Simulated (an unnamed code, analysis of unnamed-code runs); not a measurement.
## LaS2(100): segregation of Tl_La

How does the energy of Tl_La change with depth under the (100) face of LaS2? Model: a cell of 48 host atoms with 1 La taken out and 1 Tl put in, a symmetric slab with vacuum.

Program: the unnamed code. Level of theory: plane-wave PAW DFT, PBEsol; a slab with vacuum, neutral defects. Results are calculated unless marked as measured.

## 1. Set-up

The cell holds 48 atoms: 15 La, 32 S and 1 Tl. Cell: a = 8.288 Å, b = 8.218 Å, c = 27.000 Å, α = 90.0°, β = 90.0°, γ = 90.0°. It derives from LaS2 (space group P2_1/c), repeated 2×1×1. Vacuum lies along c. Nearest the centre at fractional (0.657, 0.369, 0.729): Tl29 at 0.00 Å, S46 at 2.84 Å, S47 at 2.86 Å, S18 at 2.89 Å, S22 at 2.98 Å, S44 at 3.03 Å, S41 at 3.07 Å, S42 at 3.12 Å.

As a file:

```xyz
48
Lattice="8.2877 0.0000 0.0000 0.0000 8.2177 0.0000 0.0000 0.0000 27.0000" Properties=species:S:1:pos:R:3
La    1.2056    3.0457   11.7160
La    3.3722    1.1062    7.3136
La    2.8254    5.2149    7.3134
La    0.8486    7.1546   11.7161
La    1.3006    3.0320   19.6826
La    3.2779    1.0927   15.2799
La    2.9206    5.2015   15.2802
La    0.7544    7.1409   19.6824
S     1.4677    0.8756    9.4699
S     3.4875    3.2450    9.5199
S     2.7101    7.3538    9.5198
S     0.5867    4.9845    9.4699
S     1.1984    2.9931    6.5407
S     3.1720    1.0531   12.3980
S     3.0262    5.1619   12.3983
S     0.8553    7.1020    6.5403
S     1.4162    0.8931   17.4762
S     3.5400    3.2626   17.5262
S     2.6589    7.3716   17.5261
S     0.6386    5.0017   17.4764
S     1.1000    3.0853   14.5981
S     3.2703    1.1446   20.4555
S     2.9282    5.2535   20.4553
S     0.9544    7.1940   14.5981
La    5.3494    3.0457   11.7161
La    7.5159    1.1061    7.3138
La    6.9693    5.2150    7.3138
La    4.9925    7.1543   11.7162
Tl    5.4445    3.0321   19.6825
La    7.4217    1.0926   15.2800
La    7.0646    5.2014   15.2801
La    4.8982    7.1410   19.6825
S     5.6112    0.8756    9.4701
S     7.6315    3.2454    9.5199
S     6.8540    7.3541    9.5198
S     4.7299    4.9843    9.4700
S     5.3421    2.9932    6.5406
S     7.3158    1.0531   12.3979
S     7.1701    5.1619   12.3979
S     4.9994    7.1021    6.5409
S     5.5600    0.8932   17.4764
S     7.6838    3.2624   17.5263
S     6.8027    7.3715   17.5264
S     4.7827    5.0018   17.4764
S     5.2441    3.0853   14.5982
S     7.4143    1.1446   20.4554
S     7.0721    5.2535   20.4555
S     5.0985    7.1941   14.5982
```

The cell's shortest repeat is 8.2 Å.

## 2. The clean slab

The slab is cut stoichiometric, symmetric and without a dipole, at the in-plane lattice of the database's bulk structure, and all its atoms relax. Miller indices refer to pymatgen's conventional standard cell, whose axes can be ordered otherwise than in the space-group symbol.

File slab/input.yaml:

```yaml
crystal:
  lattice:
    - [4.143841, 0.0, 0.0]
    - [0.0, 8.217652, 0.0]
    - [0.0, 0.0, 27.0]
  atoms:
    - { symbol: La, position: [0.2899808, 0.3716358, 0.4321817] }
    - { symbol: La, position: [0.7899808, 0.1316639, 0.2636865] }
    - { symbol: La, position: [0.7100192, 0.6316639, 0.2636865] }
    - { symbol: La, position: [0.2100192, 0.8716358, 0.4321817] }
    - { symbol: La, position: [0.2899808, 0.3727358, 0.7363135] }
    - { symbol: La, position: [0.7899808, 0.1327638, 0.5678183] }
    - { symbol: La, position: [0.7100192, 0.6327638, 0.5678183] }
    - { symbol: La, position: [0.2100192, 0.8727358, 0.7363135] }
    - { symbol: S, position: [0.3500748, 0.1058205, 0.3471497] }
    - { symbol: S, position: [0.8500748, 0.3974792, 0.3487185] }
    - { symbol: S, position: [0.6499252, 0.8974792, 0.3487185] }
    - { symbol: S, position: [0.1499252, 0.6058205, 0.3471497] }
    - { symbol: S, position: [0.2636859, 0.3753738, 0.2368366] }
    - { symbol: S, position: [0.7636859, 0.127926, 0.4590316] }
    - { symbol: S, position: [0.7363141, 0.627926, 0.4590316] }
    - { symbol: S, position: [0.2363141, 0.8753738, 0.2368366] }
    - { symbol: S, position: [0.3500748, 0.1069204, 0.6512815] }
    - { symbol: S, position: [0.8500748, 0.3985791, 0.6528503] }
    - { symbol: S, position: [0.6499252, 0.8985791, 0.6528503] }
    - { symbol: S, position: [0.1499252, 0.6069204, 0.6512815] }
    - { symbol: S, position: [0.2636859, 0.3764737, 0.5409684] }
    - { symbol: S, position: [0.7636859, 0.1290259, 0.7631634] }
    - { symbol: S, position: [0.7363141, 0.6290259, 0.7631634] }
    - { symbol: S, position: [0.2363141, 0.8764737, 0.5409684] }
basis:
  ecutwfc: 420
  xc_grid: 2
hamiltonian:
  xc: pbesol
kpoints:
  mp_grid: { grid: [2, 1, 1] }
scf:
  occupations: { method: fermi_dirac, width: 0.01 }
  max_iter: 80
relax:
  f_tol: 0.01
  max_steps: 100
  random_displacement: { amplitude: 0.03, seed: 7376 }
output:
  forces: true
  eigenvalues: true
```

The run is started by

```sh
$ dft run input.yaml --threads 4 --pin off --max-ram 18841MiB --backend cpu --events-out ev --progress --plain --runs-dir out
```

Numbers of over 12 decimals in the logs are rounded to 6 here.

What it wrote:

```text
[... repeated set-up lines and file paths are left out, and long positions are rounded to six places ...]
The last accepted step is kept in <dir> (removed where the run ends without a failure and the disk answers)
Engine: dft, aarch64-unknown-linux-gnu
Pseudopotentials: kind: paw
Pseudopotential: La, paw, valence charge 11, recommended cutoff 420 eV (normal), La.paw
Pseudopotential: S, paw, valence charge 6, recommended cutoff 420 eV (normal), S.paw
Functional definition: PBEsol
  exchange = pbesol_x
  correlation = pbesol_c
Crystal: 24 atoms, lattice volume = 919.421 Å³
Basis set: ecut = 420 eV, 17957 PW (Γ), exchange–correlation on 60×120×384 points (8 copies of the dense FFT grid, shifted against one another)
Bands: 116, of which v1, the nominal top of the filled ones, is band 92 counted from 1 (91 counted from 0)
Symmetry: 1 space group operations
k-points: 2
Non-local potential: La, projectors of the file, l = 0: 3, l = 1: 2, l = 2: 2, l = 3: 3
Non-local potential: S, projectors of the file, l = 0: 2, l = 1: 2, l = 2: 2
PAW form: soft (Blöchl's): semilocal exchange-correlation on the pseudo side does not see the compensation charge
PAW frozen core: La, regenerated for the run's functional, and the local potential with it (the file was generated under x = pbe(κ = 0.804, μ = 0.219515), c = pbe(β = 0.066725))
PAW frozen core: S, regenerated for the run's functional, and the local potential with it (the file was generated under x = pbe(κ = 0.804, μ = 0.219515), c = pbe(β = 0.066725))
PAW one-centre angular grid: La, 590 points (default); XC on 64 Gauss nodes
PAW one-centre angular grid: S, 110 points (default); XC on 64 Gauss nodes
Initial density: superposition of atomic densities (neutral atoms: chi_scale 0, normalization atom), corrected by the library's trained network
Initial wavefunctions: pseudopotential atomic-orbital guess
Functional: x = pbesol(κ = 0.804, μ = 0.123457), c = pbesol(β = 0.046)
SCF iter   1: F=—  HF=-63492.336350 eV  |F-HF|=—  |Δ(HF+E_count)|=         —  Δρ=4.81e-3  dr2=2.84e-1  ethr=1.77e-3  ⟨swp⟩=8.5  Hψ=1154  notcnv=0
preconditioner: auto → Resta (q_TF=auto, 2.087 Å⁻¹)  ε∞=3.4  [insulator: Δε(μ)=1.232 eV  Ē_g=10.215 eV  σ=0.010 eV  W_gap=1.00  n_scr=146 (ndim 8)  ℏωp=15.9 eV  f_vac=0.355  D(μ)=0.00/eV (n_scr^D=0)  ε∞_Penn≈3.4  vacuum switching on, ρ_ref=7.6e-3 e/Å³]
SCF iter   2: F=—  HF=-63492.290042 eV  |F-HF|=—  |Δ(HF+E_count)|=   4.63e-2  Δρ=2.03e-3  dr2=3.27e-2  ethr=1.54e-4  ⟨swp⟩=5.5  Hψ=524  notcnv=0  defer=26
SCF iter   3: F=—  HF=-63492.294669 eV  |F-HF|=—  |Δ(HF+E_count)|=   4.63e-3  Δρ=7.87e-4  dr2=7.21e-3  ethr=1.77e-5  ⟨swp⟩=5.5  Hψ=551  notcnv=0  defer=25
[...]
Harris-Foulkes:  -63492.760726 eV  (|F-HF|=3.01e-9)
Internal energy: -63492.760726 eV  (E = F + TS)
E sigma→0 (E₀):  -63492.760726 eV
Fermi energy:    3.442035 eV
--- Per-component energies (eV) ---
  E_band       = -1253.161333
  E_kinetic    = 3229.160339
  E_local      = -71485.149282  (includes V_loc(G=0)·N_el)
  E_nonlocal   = 1244.290256
  E_hartree    = 34471.764340
  E_xc         = -2644.577100
  E_vxc        = -2575.576727  (∫ρ·V_xc dr)
  E_paw        = -51983.625696  (= ΣΔE_a)
  E_vpaw       = -609.423188  (= ΣTr[D̂ρ^β])
  E_aug_tail   = 0.000023  (compensation charges beyond the density's cutoff)
  E_ewald      = 23673.029130
  E_core_change = 2.347265  (= ΣΔE_core)
  E_smearing   = -0.000000  (= −TS)
  E_closure    = 0.000000  (closes the sum)
  Σ components = -63492.760726   (vs F -63492.760726, Δ=0.00e0)
--- Forces (eV/Å), atoms counted from 1 ---
  atom   1  La    -0.00469278    -0.00249569    -0.00468295
  atom   2  La     0.00007621     0.00310306     0.00143139
  atom   3  La     0.00004069     0.00342051     0.00143792
  atom   4  La     0.00469175    -0.00208219    -0.00455339
  atom   5  La     0.00007865    -0.00330453    -0.00125421
  atom   6  La    -0.00457163     0.00214331     0.00430419
  atom   7  La     0.00473420     0.00247626     0.00446824
  atom   8  La     0.00003806    -0.00307308    -0.00122488
[...]
atom  21  S     -0.00440812     0.00033081    -0.00227611
  atom  22  S     -0.00002509     0.00352386    -0.00318650
  atom  23  S     -0.00002318     0.00353565    -0.00336524
  atom  24  S      0.00414781     0.00017088    -0.00219853
  max |Σ_I F_I| component: 4.83e-6 eV/Å
--- Band table (eV) ---
  k-point 0: bands = ["-28.6770", "-28.6770", "-28.6541", "-28.6541", [... 108 left out ...] "5.9561", "5.9580", "5.9799", "5.9932"]
  k-point 1: bands = ["-28.6511", "-28.6511", "-28.6319", "-28.6319", [... 108 left out ...] "6.0270", "6.0270", "6.0454", "6.0454"]
--- Relaxed structure (7 steps of the walk, 7 accepted, 0 SCFs on fresh bases) ---
  F+E_penalty+E_count = -63492.76072606 eV   max|allowed force component| = 5.855e-3 eV/Å
  atoms:
    - { symbol: La, position: [0.287167, 0.370664, 0.433381] }
    - { symbol: La, position: [0.840587, 0.135636, 0.269050] }
    - { symbol: La, position: [0.655230, 0.635631, 0.269051] }
    - { symbol: La, position: [0.208644, 0.870662, 0.433379] }
    - { symbol: La, position: [0.340542, 0.367933, 0.730806] }
    - { symbol: La, position: [0.787131, 0.132913, 0.566479] }
    - { symbol: La, position: [0.708606, 0.632914, 0.566478] }
    - { symbol: La, position: [0.155173, 0.867928, 0.730806] }
    - { symbol: S, position: [0.358681, 0.107578, 0.349763] }
    - { symbol: S, position: [0.829556, 0.392366, 0.351013] }
    - { symbol: S, position: [0.666270, 0.892369, 0.351012] }
    - { symbol: S, position: [0.137138, 0.607574, 0.349763] }
    - { symbol: S, position: [0.323530, 0.346192, 0.237855] }
    - { symbol: S, position: [0.764014, 0.128851, 0.459178] }
    - { symbol: S, position: [0.731770, 0.628859, 0.459179] }
    - { symbol: S, position: [0.172296, 0.846191, 0.237859] }
[...]
- { symbol: S, position: [0.264021, 0.374719, 0.540681] }
    - { symbol: S, position: [0.823488, 0.157376, 0.761999] }
    - { symbol: S, position: [0.672240, 0.657373, 0.762002] }
    - { symbol: S, position: [0.231778, 0.874731, 0.540680] }
[key lines of the parts left out:]
SCF converged after 2 iterations
Free energy (F): -63492.760726 eV
```

Run time: 39 s. Hardware: 4 threads of Arm Neoverse V2, shared host; peak memory 1.6 GiB.

Relaxation path:

```tsv
step	energy less that of the first step (eV)	largest force component (eV/Å)
1	0.0000	0.7000
2	-0.0317	1.1031
3	-0.3855	0.1069
4	-0.4532	0.0814
5	-0.4625	0.0310
6	-0.4642	0.0058
7	-0.4642	0.0059
```

The atoms that moved most (Å, from the sites as typed, ahead of the random displacement, the mean shift of all atoms taken out):

```tsv
atom	dx	dy	dz	length
S13	0.257	-0.236	0.029	0.350
S23	-0.257	0.236	-0.029	0.350
S16	-0.257	-0.236	0.030	0.350
S22	0.257	0.236	-0.030	0.350
La8	-0.219	-0.036	-0.147	0.266
La2	0.218	0.036	0.147	0.266
La5	0.218	-0.036	-0.147	0.265
La3	-0.218	0.036	0.147	0.265
```

Final coordinates:

```
La S
1.0
     4.14384    0.00000    0.00000
     0.00000    8.21765    0.00000
     0.00000    0.00000   27.00000
La S
8 16
Direct
  0.28717 0.37066 0.43338
  0.84059 0.13564 0.26905
  0.65523 0.63563 0.26905
  0.20864 0.87066 0.43338
  0.34054 0.36793 0.73081
  0.78713 0.13291 0.56648
  0.70861 0.63291 0.56648
  0.15517 0.86793 0.73081
  0.35868 0.10758 0.34976
  0.82956 0.39237 0.35101
  0.66627 0.89237 0.35101
  0.13714 0.60757 0.34976
  0.32353 0.34619 0.23785
  0.76401 0.12885 0.45918
  0.73177 0.62886 0.45918
  0.17230 0.84619 0.23786
  0.32951 0.11120 0.64885
  0.85864 0.39600 0.65009
  0.63709 0.89600 0.65009
  0.16622 0.61120 0.64884
  0.26402 0.37472 0.54068
  0.82349 0.15738 0.76200
  0.67224 0.65737 0.76200
  0.23178 0.87473 0.54068
```

With the common shift taken out, atoms move by up to 0.35 Å from the bulk-cut sites, and by up to 0.15 Å along the normal.

On a dense mesh the slab's energy differs by 30 meV an atom, so the supercells take one more k-point along each vector.

## 3. Does the supercell reconstruct?

The clean supercell is relaxed from displaced atoms, since a reconstruction that only the larger cell allows would otherwise be counted to the defect.

File pristine.relax/input.yaml:

```yaml
crystal:
  lattice:
    - [8.287682, 0.0, 0.0]
    - [0.0, 8.217652, 0.0]
    - [0.0, 0.0, 27.0]
  atoms:
    - { symbol: La, position: [0.14358352, 0.3706637, 0.43338106] }
    - { symbol: La, position: [0.42029362, 0.13563625, 0.26905049] }
    - { symbol: La, position: [0.32761509, 0.6356307, 0.26905084] }
    - { symbol: La, position: [0.10432186, 0.87066215, 0.433379] }
[... 38 atom lines left out ...]
    - { symbol: S, position: [0.81854594, 0.89599583, 0.65009482] }
    - { symbol: S, position: [0.58310785, 0.61120364, 0.64884474] }
    - { symbol: S, position: [0.63201061, 0.37471901, 0.54068057] }
    - { symbol: S, position: [0.91174418, 0.15737608, 0.7619987] }
    - { symbol: S, position: [0.83611981, 0.65737313, 0.76200206] }
    - { symbol: S, position: [0.61588889, 0.87473118, 0.54067966] }
basis:
  ecutwfc: 420
  xc_grid: 2
hamiltonian:
  xc: pbesol
kpoints:
  mp_grid: { grid: [2, 2, 1] }
scf:
  occupations: { method: fermi_dirac, width: 0.01 }
  max_iter: 80
output:
  forces: true
relax:
  f_tol: 0.015
  max_steps: 80
  random_displacement: { amplitude: 0.05, seed: 7385 }
```

What it wrote:

```text
[...]
Crystal: 48 atoms, lattice volume = 1838.843 Å³
Basis set: ecut = 420 eV, 35951 PW (Γ), exchange–correlation on 120×120×384 points (8 copies of the dense FFT grid, shifted against one another)
Bands: 232, of which v1, the nominal top of the filled ones, is band 184 counted from 1 (183 counted from 0)
Symmetry: 1 space group operations
k-points: 4
[...]
SCF iter   1: F=—  HF=-126983.646981 eV  |F-HF|=—  |Δ(HF+E_count)|=         —  Δρ=4.15e-3  dr2=4.69e-1  ethr=1.77e-3  ⟨swp⟩=9.0  Hψ=4351  notcnv=0  defer=63
[...]
SCF iter   7: F=-126983.585783 eV  HF=-126983.585783 eV  |F-HF|=1.05e-7  |Δ(HF+E_count)|=   1.88e-6  Δρ=5.77e-6  dr2=1.02e-6  ethr=1.53e-9  ⟨swp⟩=5.0  Hψ=3163  notcnv=0
SCF 1 converged in 7 iterations: F = -126983.585783 eV  dr2 = 1.02e-6
[...]
- { symbol: La, position: [0.353405, 0.633210, 0.566114] }
    - { symbol: La, position: [0.092026, 0.869223, 0.729156] }
    - { symbol: S, position: [0.178097, 0.106797, 0.350917] }
    - { symbol: S, position: [0.421798, 0.395122, 0.352767] }
    - { symbol: S, position: [0.328003, 0.895126, 0.352764] }
    - { symbol: S, position: [0.071783, 0.606808, 0.350915] }
    - { symbol: S, position: [0.145595, 0.364474, 0.242427] }
    - { symbol: S, position: [0.383739, 0.128398, 0.459365] }
    - { symbol: S, position: [0.366141, 0.628395, 0.459377] }
    - { symbol: S, position: [0.104198, 0.864478, 0.242411] }
[...]
- { symbol: La, position: [0.657936, 0.369221, 0.729161] }
    - { symbol: La, position: [0.896506, 0.133203, 0.566106] }
    - { symbol: La, position: [0.853417, 0.633206, 0.566107] }
    - { symbol: La, position: [0.592023, 0.869224, 0.729162] }
[...]
- { symbol: S, position: [0.633754, 0.375690, 0.540852] }
    - { symbol: S, position: [0.895609, 0.139527, 0.757787] }
    - { symbol: S, position: [0.854322, 0.639537, 0.757790] }
    - { symbol: S, position: [0.616181, 0.875686, 0.540855] }
[key lines of the parts left out:]
SCF converged after 6 iterations
Free energy (F): -126984.305507 eV
Fermi energy:    3.635419 eV
```

The job ended after 2.5 min (4 threads; peak memory 8.5 GiB).

Atoms end at most 0.24 Å from the small cell's positions, with the small cell's period kept: the change of k-points moves them, and the defects are built on these positions.

(Continued in part 2 of 2.)

[Logs are printed without paths, hosts, clocks, repeated set-up lines and the standing remarks that a program may print on its own settings, such as how far it seeks lower states.]

[Hosts, paths, dates, database ids (printed as entryN), source tags and the programs' standing remarks are cut or masked in the printed files.]

[Maps of the electrostatic potential energy from the unnamed code leave out the sawtooth potential of an applied field or a dipole correction, so their vacuum need not be flat.]
